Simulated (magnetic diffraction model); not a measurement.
**Mg2CrFe4Sn below its ordering temperature**

Space group Amm2 (no. 38), a = 4.4340 Å, b = 5.7730 Å, c = 9.8840 Å.

```
site  atom    x       y       z
  2a    Sn    0     1/2  0.3335
  4e    Fe  1/2  0.7445  0.9142
  4d    Fe    0  0.7480  0.0836
  2b    Cr  1/2     1/2  0.1677
  2b    Mg  1/2     1/2  0.6669
  2a    Mg    0     1/2  0.8347
```

The compound is invented for this exercise: a known structure type with other elements, its cell scaled to their sizes and not relaxed.

Only Fe and Cr are taken to order (form factors of Fe2+ and Cr2+); orders and moment sizes are assumed, and not adapted to the symmetry. Radiation: neutrons of λ = 2.41 Å, 3° to 80°; isotropic B of 0.49 Å² (Sn), 0.7 Å² (Fe), 0.57 Å² (Cr) and 1 Å² (Mg). Simulated constant-wavelength pattern: nuclear and magnetic terms add, the magnetic one as |2.695 fm × Σ f S⊥ exp(2πi Q·r) exp(−B s²)|², summed over all Q at one angle with the factor 1/(sin²θ cos θ). For collinear order S is the moment m, which repeats by lattice and centring translations R with the sign exp(−2πi k·R). Free-ion form factors, Sears's scattering lengths of 1992, no absorption; a label names one of the reflections at its angle. The strongest nuclear line in the range is 100, and lines under 0.2 are left out.

Above the ordering temperature:

```
2θ (°)    index      I
 28.23  (0 0 2)    3.3
 31.54  (1 0 0)    0.2
 42.66  (1 1 1)    0.6
 42.83  (1 0 2)    9.7
 49.35  (0 2 0)    4.8
 49.81  (0 1 3)    0.2
 57.82  (0 2 2)   20.2
 58.37  (0 0 4)   11.3
 65.85  (2 0 0)   34.1
 67.37  (1 2 2)  100.0
 67.87  (1 0 4)   47.4
 73.13  (2 0 2)    1.2
 79.28  (0 3 1)    0.2
 79.87  (0 2 4)    1.5
```

Below it (cell unchanged):

```csv
2θ (°),I
27.98,1.8
28.23,4.0
31.54,1.0
42.66,1.9
42.83,11.8
49.35,5.9
49.81,0.5
57.82,21.4
58.37,11.6
59.75,0.4
60.16,0.4
65.85,35.9
67.37,104.2
67.87,48.8
73.00,0.3
73.13,1.5
79.28,0.3
79.87,1.6
```

**Question.** Find the propagation vector, then choose among these models:
A. collinear moments along [101], 1.66 μB on Fe and 2.16 μB on Cr; signs + at (1/2, 0.7445, 0.9142), + at (1/2, 0.2555, 0.9142), + at (0, 0.7480, 0.0836), + at (0, 0.2520, 0.0836), + at (1/2, 1/2, 0.1677)
B. collinear moments along [111], 1.66 μB on Fe and 2.16 μB on Cr; signs + at (1/2, 0.7445, 0.9142), + at (1/2, 0.2555, 0.9142), − at (0, 0.7480, 0.0836), − at (0, 0.2520, 0.0836), + at (1/2, 1/2, 0.1677)
C. collinear moments along [111], 1.66 μB on Fe and 2.16 μB on Cr; signs + at (1/2, 0.7445, 0.9142), + at (1/2, 0.2555, 0.9142), + at (0, 0.7480, 0.0836), + at (0, 0.2520, 0.0836), + at (1/2, 1/2, 0.1677)
D. collinear moments along [101], 1.66 μB on Fe and 2.16 μB on Cr; signs + at (1/2, 0.7445, 0.9142), + at (1/2, 0.2555, 0.9142), − at (0, 0.7480, 0.0836), − at (0, 0.2520, 0.0836), + at (1/2, 1/2, 0.1677)

No line moves, and magnetic intensity falls on nuclear lines such as the one at 67.37°, so the magnetic cell equals the chemical primitive cell: k = 0.

Magnetic intensity, observed (below minus above) and for each model:

| 2θ (°) | index | observed | A | B | C | D |
| --- | --- | --- | --- | --- | --- | --- |
| 28.23 | (0 0 2) | 0.7 | 0.3 | 1.6 | 0.7 | 0.8 |
| 31.54 | (1 0 0) | 0.8 | 0.8 | 13.8 | 0.8 | 13.2 |
| 42.83 | (1 0 2) | 2.2 | 1.8 | 0.9 | 2.2 | 0.8 |
| 49.35 | (0 2 0) | 1.1 | 1.4 | 0.2 | 1.1 | 0.3 |
| 57.82 | (0 2 2) | 1.2 | 1.4 | 3.2 | 1.2 | 3.7 |
| 59.75 | (1 2 0) | 0.2 | 0.3 | 1.3 | 0.2 | 1.6 |
| 65.85 | (2 0 0) | 1.8 | 1.7 | 0.1 | 1.8 | 0.1 |
| 67.37 | (1 2 2) | 4.2 | 4.7 | 1.5 | 4.2 | 1.7 |

Model C matches.

The structure used: k = (0 0 0), collinear moments along [111], 1.66 μB on Fe and 2.16 μB on Cr; signs + at (1/2, 0.7445, 0.9142), + at (1/2, 0.2555, 0.9142), + at (0, 0.7480, 0.0836), + at (0, 0.2520, 0.0836), + at (1/2, 1/2, 0.1677).

[Logs are printed without paths, hosts, clocks, repeated set-up lines and the standing remarks that a program may print on its own settings, such as how far it seeks lower states.]
